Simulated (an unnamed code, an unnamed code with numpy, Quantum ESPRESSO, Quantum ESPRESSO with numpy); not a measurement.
# Quantum ESPRESSO and the unnamed code on the carriers of Ba2SO (invented, CuAu-ordered zincblende type)

Aim: do two plane-wave programs agree on the gap, masses and deformation potentials of Ba2SO (invented, CuAu-ordered zincblende type)?

Main program and level: Quantum ESPRESSO 7.5 and the unnamed code; DFT PBE, scalar-relativistic, plane waves, GBRV ultrasoft pseudopotentials, in the first sound run; inputs show where later runs differ.

Most raw output is cut from this account.

## 1. The structure

Symmetry: P-4m2, No. 115, tetragonal system. The conventional cell has a = 4.584 Å, b = 4.584 Å, c = 6.472 Å, α = 90.00°, β = 90.00°, γ = 90.00°. O has 4 Ba at 2.64 Å nearest. S has 4 Ba at 3.00 Å nearest. Ba has 2 O at 2.64 Å and 2 S at 3.00 Å nearest. Farther neighbours and most contacts between anions are not listed.

Coordinates:

```cif
data_structure
_symmetry_space_group_name_H-M 'P 1'
_symmetry_Int_Tables_number 1
_cell_length_a 4.5843
_cell_length_b 4.5843
_cell_length_c 6.4720
_cell_angle_alpha 90.000
_cell_angle_beta 90.000
_cell_angle_gamma 90.000
_cell_volume 136.02
loop_
_atom_site_label
_atom_site_type_symbol
_atom_site_fract_x
_atom_site_fract_y
_atom_site_fract_z
_atom_site_occupancy
O1 O 0.00000 0.00000 0.00000 1
S2 S 0.50000 0.50000 0.50000 1
Ba3 Ba 0.00000 0.50000 0.20187 1
Ba4 Ba 0.50000 0.00000 0.79813 1
```

## 2. Ground state, Quantum ESPRESSO

The self-consistent density of the unstrained cell, on which its band runs build.

scf.in

```
&control
   calculation = 'scf'
   prefix = 'x'
   outdir = './tmp'
   pseudo_dir = './pseudo'
   tprnfor = .true.
   tstress = .true.
/
&system
   ibrav = 0
   nat = 4
   ntyp = 3
   ecutwfc = 45.0
   ecutrho = 270.0
   occupations = 'fixed'
   nbnd = 18
/
&electrons
   conv_thr = 1.0d-12
   mixing_beta = 0.7
   electron_maxstep = 100
/
ATOMIC_SPECIES
 O      15.9990  O.upf
 S      32.0600  S.upf
 Ba    137.3270  Ba.upf
CELL_PARAMETERS angstrom
     4.584309580    0.000000000    0.000000000
     0.000000000    4.584309580    0.000000000
     0.000000000    0.000000000    6.472043862
ATOMIC_POSITIONS crystal
 O      0.000000000   0.000000000   0.000000000
 S      0.500000000   0.500000000   0.500000000
 Ba     0.000000000   0.500000000   0.201868694
 Ba     0.500000000   0.000000000   0.798131306
K_POINTS automatic
 6 6 4 0 0 0
```

Command:

```
OMP_NUM_THREADS=1 mpirun -n 4 pw.x -nk 4 -in scf.in > scf.out
```

This step gave:

```yaml
free_energy: -2686.2237 eV
energy_per_atom: -671.5559 eV
volume_per_atom: 34.00 Å³
pressure: 0.01367 GPa
gap_on_the_ground_state_mesh: 2.146 eV
```

At this level the gap is 2.15 eV on the k-mesh of the self-consistent run, which can miss the band edges.

## 3. Bands over the whole zone, Quantum ESPRESSO

A mesh of 12×12×10 points at fixed density shows where the extrema lie and feeds the interpolation.

nscf.in, as its differences from scf.in of step 2:

```diff
@@ -1,3 +1,4 @@
 &control
-   calculation = 'scf'
+  verbosity = 'high'
+   calculation = 'nscf'
    prefix = 'x'
@@ -5,6 +6,5 @@
    pseudo_dir = './pseudo'
-   tprnfor = .true.
-   tstress = .true.
 /
 &system
+  nbnd = 26
    ibrav = 0
@@ -15,5 +15,6 @@
    occupations = 'fixed'
-   nbnd = 18
 /
 &electrons
+  diago_full_acc = .true.
+  diago_thr_init = 1.0d-9
    conv_thr = 1.0d-12
@@ -36,2 +37,2 @@
 K_POINTS automatic
- 6 6 4 0 0 0
+ 12 12 10 0 0 0
```

Command:

```
OMP_NUM_THREADS=1 mpirun -n 4 pw.x -nk 4 -in nscf.in > nscf.out
```

This step gave:

```
gap on the band mesh : 2.146 eV
```

## 4. Effective masses, Quantum ESPRESSO

Central differences along 13 directions give the curvature at each extremum. Two step lengths are used, which the caption names.

bands.in, as its differences from nscf.in of step 3:

```diff
@@ -2,3 +2,3 @@
   verbosity = 'high'
-   calculation = 'nscf'
+   calculation = 'bands'
    prefix = 'x'
@@ -36,3 +36,12 @@
  Ba     0.500000000   0.000000000   0.798131306
-K_POINTS automatic
- 12 12 10 0 0 0
+K_POINTS crystal
+ 159
+   0.000000000  0.000000000  0.000000000 1
+   0.005836924  0.000000000  0.000000000 1
+   0.000000000  0.005836924  0.000000000 1
+   0.000000000  0.000000000  0.008240462 1
+   0.004127329  0.004127329  0.000000000 1
+   0.004127329 -0.004127329  0.000000000 1
+   0.004127329  0.000000000  0.005826887 1
+   0.004127329  0.000000000 -0.005826887 1
+      [... 151 more points cut here ...]
```

Command:

```
OMP_NUM_THREADS=1 mpirun -n 4 pw.x -nk 4 -in bands.in > bands.out
```

Numbers from this step:

```yaml
gap: 2.146 eV
least_direct_gap_at_the_extrema: 2.204 eV
```

Principal masses from central differences at 0.008 and 0.03 1/Å; none where several bands meet, where no mass tensor could be fitted or where the gap at the point is too small for a parabola; 0.04 and 0.08 1/Å away from Γ, extrapolated to zero step, since the plane-wave count jumps with k. Band extrema:

| band | point | k1 | k2 | k3 | valleys in the zone | degeneracy | E - E_VBM (eV) | direct gap there (eV) | m1 (m_e) | m2 (m_e) | m3 (m_e) | DOS mass of one valley (m_e) | conductivity mass (m_e) | non-parabolicity (1/eV) |
| --- | --- | --- | --- | --- | --- | --- | --- | --- | --- | --- | --- | --- | --- | --- |
| conduction | Γ | 0 | 0 | 0 | 1 | 1 | 2.146 | 2.204 | 0.378 | 0.483 | 0.483 | 0.445 | 0.442 | - |
| valence | A | -0.5 | -0.5 | 0.5 | 1 | 1 | 0 | 3.339 | - | - | - | - | - | - |
| valence | Γ | 0 | 0 | 0 | 1 | 2 | -0.0581 | 2.204 | - | - | - | - | - | - |

Cartesian directions of the cell. Directional masses, by row:

| band | point | branch from the edge | offset from the edge (eV) | m along 100 (m_e) | m along 010 (m_e) | m along 001 (m_e) | m along 110 (m_e) | m along 101 (m_e) | m along 011 (m_e) | m along 111 (m_e) |
| --- | --- | --- | --- | --- | --- | --- | --- | --- | --- | --- |
| conduction | Γ | 1 | 0 | 0.483 | 0.483 | 0.378 | 0.483 | 0.424 | 0.424 | 0.442 |
| valence | A | 1 | 0 | 1.5 | 1.5 | - | 1.5 | 2.98 | 2.98 | 2.25 |
| valence | Γ | 1 | 0 | 2.62 | 2.62 | 1.48 | 3.29 | 1.89 | 1.89 | 2.35 |
| valence | Γ | 2 | 0 | 1.43 | 1.43 | 1.48 | 1.29 | 1.46 | 1.46 | 1.34 |

The refined gap is 2.146 eV, within a few meV of the value on the ground-state mesh. Spin–orbit coupling is left out, and with these heavy atoms it can move the edges and change the masses.

## 5. Transport from the interpolated bands, Quantum ESPRESSO

Boltzmann transport with one relaxation time: doping only moves the chemical potential, and τ drops out of the Seebeck and Hall coefficients.

This step: DFT PBE, scalar-relativistic, plane waves, GBRV ultrasoft pseudopotentials (Quantum ESPRESSO with numpy post-processing).

This step gave:

```yaml
hole_density_of_states_mass_at_300_k: 6.24 m_e, all valleys
electron_density_of_states_mass_at_300_k: 0.459 m_e, all valleys; rough where light
gap_used: 2.146 eV
```

Mean of the diagonal. The Seebeck coefficient by n-type doping:

| n-type doping (cm^-3) | 300 K (μV/K) | 600 K (μV/K) | 900 K (μV/K) |
| --- | --- | --- | --- |
| 1.0e17 | -590 | -682 | -737 |
| 1.0e18 | -392 | -484 | -539 |
| 3.0e18 | -299 | -390 | -445 |
| 1.0e19 | -202 | -288 | -342 |
| 3.0e19 | -125 | -201 | -252 |
| 1.0e20 | -63.9 | -118 | -161 |
| 3.0e20 | -32.5 | -64.8 | -94.9 |
| 1.0e21 | -16 | -32.2 | -49 |

Mean of the diagonal. Table of Seebeck coefficient by p-type doping:

| p-type doping (cm^-3) | 300 K (μV/K) | 600 K (μV/K) | 900 K (μV/K) |
| --- | --- | --- | --- |
| 1.0e17 | 944 | 1013 | 1050 |
| 1.0e18 | 745 | 815 | 852 |
| 3.0e18 | 650 | 720 | 757 |
| 1.0e19 | 547 | 617 | 653 |
| 3.0e19 | 452 | 522 | 559 |
| 1.0e20 | 348 | 418 | 455 |
| 3.0e20 | 254 | 324 | 360 |
| 1.0e21 | 153 | 221 | 258 |

Settings: bands on 12×12×10 points, 1093 star functions (5 a point), sums on 72×72×50; no shift of the gap.

## 6. Deformation potentials, Quantum ESPRESSO

Levels of different cells share no zero. Differences between bands need none; single edges are taken against the potential at the nuclei and a deep semicore band.

Numbers from this step:

```
modulus for uniform scaling (Voigt)     : 36.8 GPa
conduction volume potential             : 1.23 eV, from the deepest semicore band
valence volume potential                : 3.496 eV, from the deepest semicore band
longitudinal constants                  : 51, 51, 38 GPa, along x, y and z of the run's Cartesian frame, ions relaxed
effective acoustic potentials           : 1.23, 3.35 eV, electrons and holes, as the scattering model takes them: the volume part, with a shear part where a uniaxial potential or b and d were obtained; below cubic symmetry the r.m.s. over the strain directions that were run, each counted once
bulk modulus                            : 36.5 GPa
volume deformation potential of the gap : -2.266 eV, dE_gap/dlnV
pressure coefficient of the gap         : 60.3 meV/GPa
```

Central differences at +-0.01; hydro per unit volume strain; mean over a degenerate set; potential at the nuclei: smooth potential under a Gaussian of 0.2 Å, mean over atoms; neither reference gives absolute potentials. Deformation, by row:

| strain | band | point | kx (Å⁻¹) | ky (Å⁻¹) | kz (Å⁻¹) | dE/d(strain), from the electrostatic potential at the nuclei (eV) | the same from the deepest semicore band (eV) | lowest branch less the mean (eV) | highest branch less the mean (eV) |
| --- | --- | --- | --- | --- | --- | --- | --- | --- | --- |
| hydro | conduction | Γ | 0 | 0 | 0 | 0.321 | 1.23 | - | - |
| hydro | valence | A | -0.685 | -0.685 | -0.485 | 2.587 | 3.496 | - | - |
| xx | conduction | Γ | 0 | 0 | 0 | 0.737 | 1.712 | - | - |
| xx | valence | A | -0.685 | -0.685 | -0.485 | 3.115 | 4.09 | - | - |
| zz | conduction | Γ | 0 | 0 | 0 | -0.521 | 0.327 | - | - |
| zz | valence | A | -0.685 | -0.685 | -0.485 | 1.533 | 2.38 | - | - |

One per cent more volume, by uniform scaling, moves the gap of 2.15 eV by -23 meV.

## 7. Zone-centre phonons and dielectric response, Quantum ESPRESSO

Polar scattering is set by the two dielectric constants and the longitudinal optical modes, which linear response at the zone centre gives.

This step: DFT PBE, scalar-relativistic, plane waves, GBRV ultrasoft pseudopotentials (Quantum ESPRESSO 7.5).

ph.in

```
phonons
&inputph
   prefix = 'x'
   outdir = './tmp'
   fildyn = 'g.dyn'
   tr2_ph = 1.0d-16
   epsil = .true.
/
0.000000000 0.000000000 0.000000000
```

scf.in is that of step 2.

Command:

```
OMP_NUM_THREADS=1 mpirun -n 4 ph.x -nk 4 -in ph.in > ph.out
```

ε∞:

```
3.87 0.00 0.00
0.00 3.87 0.00
0.00 0.00 4.06
```

Born charge (rows field, columns displacement), before the sum rule (e), principal values of the symmetric part by kind of site:

| atom | atoms with these values | low | middle | high | mean |
| --- | --- | --- | --- | --- | --- |
| O1 | 1 | -2.51 | -2.51 | -2.26 | -2.43 |
| S2 | 1 | -2.49 | -2.08 | -2.08 | -2.22 |
| Ba3 | 2 | 2.05 | 2.37 | 2.54 | 2.32 |

In full for Ba3:

```
2.05 0.00 0.00
0.00 2.54 0.00
0.00 0.00 2.37
```

Normalised displacements of the dynamical-matrix file; no sum rule. Modes at Γ, with each element's share of the kinetic energy (negative means imaginary):

| mode | frequency (cm⁻¹) | symmetry | O % | S % | Ba % |
| --- | --- | --- | --- | --- | --- |
| 1 | -5.9 | B_2 X_3 W_2 I+R | 5 | 10 | 85 |
| 2 | -3.7 | E X_5 W_3 I+R | 5 | 10 | 85 |
| 3 | -3.7 | E X_5 W_3 I+R | 5 | 10 | 85 |
| 4 | 68.6 | E X_5 W_3 I+R | 2 | 13 | 85 |
| 5 | 68.6 | E X_5 W_3 I+R | 2 | 13 | 85 |
| 6 | 124.6 | A_1 X_1 W_1 R | 0 | 0 | 100 |
| 7 | 180.6 | E X_5 W_3 I+R | 22 | 60 | 18 |
| 8 | 180.6 | E X_5 W_3 I+R | 22 | 60 | 18 |
| 9 | 208.2 | E X_5 W_3 I+R | 70 | 17 | 12 |
| 10 | 208.2 | E X_5 W_3 I+R | 70 | 17 | 12 |
| 11 | 211.9 | B_2 X_3 W_2 I+R | 11 | 75 | 14 |
| 12 | 300.4 | B_2 X_3 W_2 I+R | 84 | 16 | 1 |

Displacements in mode 4 (68.6 cm⁻¹), the largest set to 1:
```
O1  -0.06 -0.62  0.00
S2   0.09  1.00  0.00
Ba3  0.07 -0.97  0.00
Ba4 -0.09  0.80  0.00
```

Displacements in mode 7 (180.6 cm⁻¹), the largest set to 1:
```
O1   0.19  0.86  0.00
S2  -0.22 -1.00  0.00
Ba3  0.05 -0.11  0.00
Ba4 -0.02  0.24  0.00
```

The principal values of the ε∞ are 3.87, 3.87 and 4.06. Mean Born charge (rows field, columns displacement), before the sum rule: O1 -2.43, S2 -2.22, Ba3 2.32 e.

## 8. Modes, infrared intensities and the static constant, Quantum ESPRESSO

The dynamical matrix is diagonalised with the sum rule, and the modes' dipoles give the ionic part of the static constant.

dynmat.in

```
&input
   fildyn = 'g.dyn'
   asr = 'simple'
   fileig = 'dynmat.eig'
   lperm = .true.
/
```

Command:

```
dynmat.x -in dynmat.in > dynmat.out
```

Unit eigenvectors of the mass-weighted matrix after the sum rule; no LO-TO term. Modes at Γ, with each element's share of the kinetic energy:

| mode | frequency (cm⁻¹) | symmetry | O % | S % | Ba % |
| --- | --- | --- | --- | --- | --- |
| 1 | 0.0 | B_2 X_3 W_2 I+R | 5 | 10 | 85 |
| 2 | 0.0 | E X_5 W_3 I+R | 5 | 10 | 85 |
| 3 | 0.0 | E X_5 W_3 I+R | 5 | 10 | 85 |
| 4 | 68.8 | E X_5 W_3 I+R | 2 | 12 | 85 |
| 5 | 68.8 | E X_5 W_3 I+R | 2 | 12 | 85 |
| 6 | 124.6 | A_1 X_1 W_1 R | 0 | 0 | 100 |
| 7 | 181.0 | E X_5 W_3 I+R | 23 | 59 | 17 |
| 8 | 181.0 | E X_5 W_3 I+R | 23 | 59 | 17 |
| 9 | 208.0 | E X_5 W_3 I+R | 69 | 18 | 12 |
| 10 | 208.0 | E X_5 W_3 I+R | 69 | 18 | 12 |
| 11 | 212.0 | B_2 X_3 W_2 I+R | 11 | 75 | 14 |
| 12 | 301.4 | B_2 X_3 W_2 I+R | 84 | 15 | 1 |

Each mode apart, no LO-TO term. Infrared lines, with heights relative to the strongest:

| position (cm⁻¹) | lines merged | label | IR intensity, relative |
| --- | --- | --- | --- |
| 69 | 2 | E X_5 W_3 I+R | 1.2 |
| 125 | 1 | A_1 X_1 W_1 R | 0.0 |
| 181 | 2 | E X_5 W_3 I+R | 0.0 |
| 208 | 2 | E X_5 W_3 I+R | 100 |
| 212 | 1 | B_2 X_3 W_2 I+R | 38 |
| 301 | 1 | B_2 X_3 W_2 I+R | 12 |

ε₀ (ions relaxed, fixed cell):

```
9.42 0.00 0.00
0.00 9.42 0.00
0.00 0.00 8.29
```

The highest mode in this list at Γ, 301.4 cm⁻¹, is mostly motion of O (84 % of the kinetic energy). The strongest infrared line lies at 208 cm⁻¹ (E X_5 W_3 I+R), followed by 212 (B_2 X_3 W_2 I+R) and 301 (B_2 X_3 W_2 I+R).

## 9. Bands over the whole zone, the unnamed code

This step: DFT PBE, scalar-relativistic, plane waves, PAW; PAW set soft_1 (unnamed code).

input.yaml

```yaml
crystal:
  lattice:
    - [4.58430958, 0.0, 0.0]
    - [0.0, 4.58430958, 0.0]
    - [0.0, 0.0, 6.472043862]
  atoms:
    - { symbol: O, position: [0.0, 0.0, 0.0] }
    - { symbol: S, position: [0.5, 0.5, 0.5] }
    - { symbol: Ba, position: [0.0, 0.5, 0.2012474043] }
    - { symbol: Ba, position: [0.5, 0.0, 0.7987525957] }
kpoints:
  mp_grid: { grid: [6, 6, 4] }
  band_path:
    path:
      - [[0.0, 0.0, 0.0], [0.0, 0.5, 0.0], [0.5, 0.5, 0.0], [0.0, 0.0, 0.0], [0.0, 0.0, 0.5], [0.0, 0.5, 0.5], [0.5, 0.5, 0.5], [0.0, 0.0, 0.5]]
      - [[0.0, 0.5, 0.0], [0.0, 0.5, 0.5]]
      - [[0.5, 0.5, 0.0], [0.5, 0.5, 0.5]]
    npoints: 8
hamiltonian:
  xc: pbe
  pseudopotentials: { kind: paw, paw: { folder: soft_1 } }
scf:
  occupations: { method: gaussian, width: 0.01 }
  n_extra_bands: 10
output:
  eigenvalues: true
  boltztrap: { nscf_kmesh: [12, 12, 10] }
checkpoint:
  read: start.run
  write: ck
  compress: false
  write_wavefunctions: false
  write_every: 100000
```

Command:

```
dft run input.yaml --threads 4 --pin off --max-ram 9216MiB --backend cpu --events-out ev --progress --plain --runs-dir out
```

It took 16 s on 4 threads; peak memory 0.63 GiB; 64 s of CPU time.

This step gave:

- free energy: -13375.0013 eV
- energy per atom: -3343.7503 eV
- volume per atom: 34.00 Å³/atom
- gap on the ground-state mesh: 2.151 eV
- direct gap on the ground-state mesh: 2.193 eV

The electronic bands at the labelled points (eV, zero at the Fermi level of the run; v1 is the highest filled band, c1 the lowest empty one):

| point | v4 | v3 | v2 | v1 | c1 | c2 | c3 | c4 |
| --- | --- | --- | --- | --- | --- | --- | --- | --- |
| Γ | -1.99 | -1.99 | -1.12 | -1.12 | 1.07 | 2.32 | 3.20 | 4.43 |
| halfway | -1.91 | -1.86 | -1.35 | -1.26 | 1.65 | 2.83 | 3.28 | 3.58 |
| X | -1.81 | -1.66 | -1.64 | -1.44 | 2.27 | 3.22 | 3.53 | 3.69 |
| halfway | -1.71 | -1.56 | -1.31 | -1.24 | 2.18 | 3.03 | 3.11 | 3.73 |
| M | -1.45 | -1.30 | -1.30 | -1.08 | 2.31 | 2.65 | 3.34 | 3.34 |
| halfway | -1.82 | -1.63 | -1.42 | -1.24 | 1.91 | 3.07 | 3.15 | 3.37 |
| Γ | -1.99 | -1.99 | -1.12 | -1.12 | 1.07 | 2.32 | 3.20 | 4.43 |
| halfway | -1.89 | -1.89 | -1.25 | -1.25 | 1.59 | 2.39 | 3.47 | 4.32 |
| Z | -1.70 | -1.70 | -1.48 | -1.48 | 2.26 | 2.71 | 3.30 | 3.75 |
| halfway | -1.76 | -1.70 | -1.58 | -1.51 | 2.45 | 2.82 | 3.60 | 4.35 |
| R | -1.80 | -1.69 | -1.63 | -1.54 | 2.26 | 3.73 | 3.94 | 4.05 |
| halfway | -1.75 | -1.72 | -1.55 | -1.31 | 2.17 | 3.23 | 3.30 | 3.31 |
| A | -1.72 | -1.72 | -1.47 | -1.07 | 2.28 | 2.74 | 2.82 | 2.82 |
| halfway | -1.79 | -1.70 | -1.62 | -1.45 | 2.29 | 3.25 | 3.53 | 3.66 |
| Z | -1.70 | -1.70 | -1.48 | -1.48 | 2.26 | 2.71 | 3.30 | 3.75 |
| jump to X | -1.81 | -1.66 | -1.64 | -1.44 | 2.27 | 3.22 | 3.53 | 3.69 |
| halfway | -1.82 | -1.66 | -1.64 | -1.49 | 2.28 | 3.58 | 3.60 | 3.81 |
| R | -1.80 | -1.69 | -1.63 | -1.54 | 2.26 | 3.73 | 3.94 | 4.05 |
| jump to M | -1.45 | -1.30 | -1.30 | -1.08 | 2.31 | 2.65 | 3.34 | 3.34 |
| halfway | -1.46 | -1.43 | -1.43 | -1.08 | 2.29 | 2.70 | 3.07 | 3.07 |
| A | -1.72 | -1.72 | -1.47 | -1.07 | 2.28 | 2.74 | 2.82 | 2.82 |

On this path the gap is indirect, 2.15 eV, with the valence top at A and the conduction bottom at Γ. The least direct gap is 2.19 eV.

## 10. Effective masses, the unnamed code

input.yaml, the sections that differ from step 9:

```yaml
kpoints:
  mp_grid: { grid: [6, 6, 4] }
output:
  eigenvalues: true
  eigenstates:
    kpoints:
      - [0.0, 0.0, 0.0]
      - [0.005836924, 0.0, 0.0]
      - [0.0, 0.005836924, 0.0]
      - [0.0, 0.0, 0.008240462]
      - [0.004127329, 0.004127329, 0.0]
      - [0.004127329, -0.004127329, 0.0]
      - [0.004127329, 0.0, 0.005826887]
      - [0.004127329, 0.0, -0.005826887]
      [... 151 more points cut here ...]
# crystal, hamiltonian, scf, checkpoint: as in step 9
```

Run time: 14 s. Hardware: 4 threads; peak memory 0.62 GiB.

Numbers from this step:

* gap: 2.151 eV
* least direct gap at the extrema: 2.193 eV

Principal masses from central differences at 0.008 and 0.03 1/Å; none where several bands meet, where no mass tensor could be fitted or where the gap at the point is too small for a parabola. Band extrema:

| band | point | k1 | k2 | k3 | valleys in the zone | degeneracy | E - E_VBM (eV) | direct gap there (eV) | m1 (m_e) | m2 (m_e) | m3 (m_e) | DOS mass of one valley (m_e) | conductivity mass (m_e) | non-parabolicity (1/eV) |
| --- | --- | --- | --- | --- | --- | --- | --- | --- | --- | --- | --- | --- | --- | --- |
| conduction | Γ | 0 | 0 | 0 | 1 | 1 | 2.151 | 2.193 | 0.378 | 0.485 | 0.485 | 0.446 | 0.443 | - |
| valence | (-0.5,-0.5,0.4) | -0.5 | -0.5 | 0.3959 | 2 | 1 | 0 | 3.358 | 1.59 | 1.59 | 26.1 | 4.05 | 2.32 | - |
| valence | Γ | 0 | 0 | 0 | 1 | 2 | -0.0423 | 2.193 | - | - | - | - | - | - |

Cartesian directions of the cell. Directional masses, by row:

| band | point | branch from the edge | offset from the edge (eV) | m along 100 (m_e) | m along 010 (m_e) | m along 001 (m_e) | m along 110 (m_e) | m along 101 (m_e) | m along 011 (m_e) | m along 111 (m_e) |
| --- | --- | --- | --- | --- | --- | --- | --- | --- | --- | --- |
| conduction | Γ | 1 | 0 | 0.485 | 0.485 | 0.378 | 0.485 | 0.425 | 0.425 | 0.443 |
| valence | (-0.5,-0.5,0.4) | 1 | 0 | 1.58 | 1.58 | 26.5 | 1.6 | 2.99 | 2.99 | 2.33 |
| valence | Γ | 1 | 0 | 2.66 | 2.66 | 1.5 | 3.2 | 1.91 | 1.91 | 2.33 |
| valence | Γ | 2 | 0 | 1.41 | 1.41 | 1.5 | 1.29 | 1.46 | 1.46 | 1.35 |

The refined gap is 2.151 eV, within a few meV of the value on the ground-state mesh. Spin–orbit coupling is left out, and with these heavy atoms it can move the edges and change the masses.

## 11. Transport from the interpolated bands, the unnamed code

This step: DFT PBE, scalar-relativistic, plane waves, PAW; PAW set soft_1 (unnamed code with numpy post-processing).

This step gave:

* hole density-of-states mass at 300 K: 6.65 m_e, all valleys
* electron density-of-states mass at 300 K: 0.458 m_e, all valleys; rough where light
* gap used: 2.151 eV

(Continued in part 2 of 2.)

[Launcher and loader lines and one remark on files are left out of these logs.]

[Logs are printed without paths, hosts, clocks, repeated set-up lines and the standing remarks that a program may print on its own settings, such as how far it seeks lower states.]

[Hosts, paths, dates, database ids (printed as entryN), source tags and the programs' standing remarks are cut or masked in the printed files.]
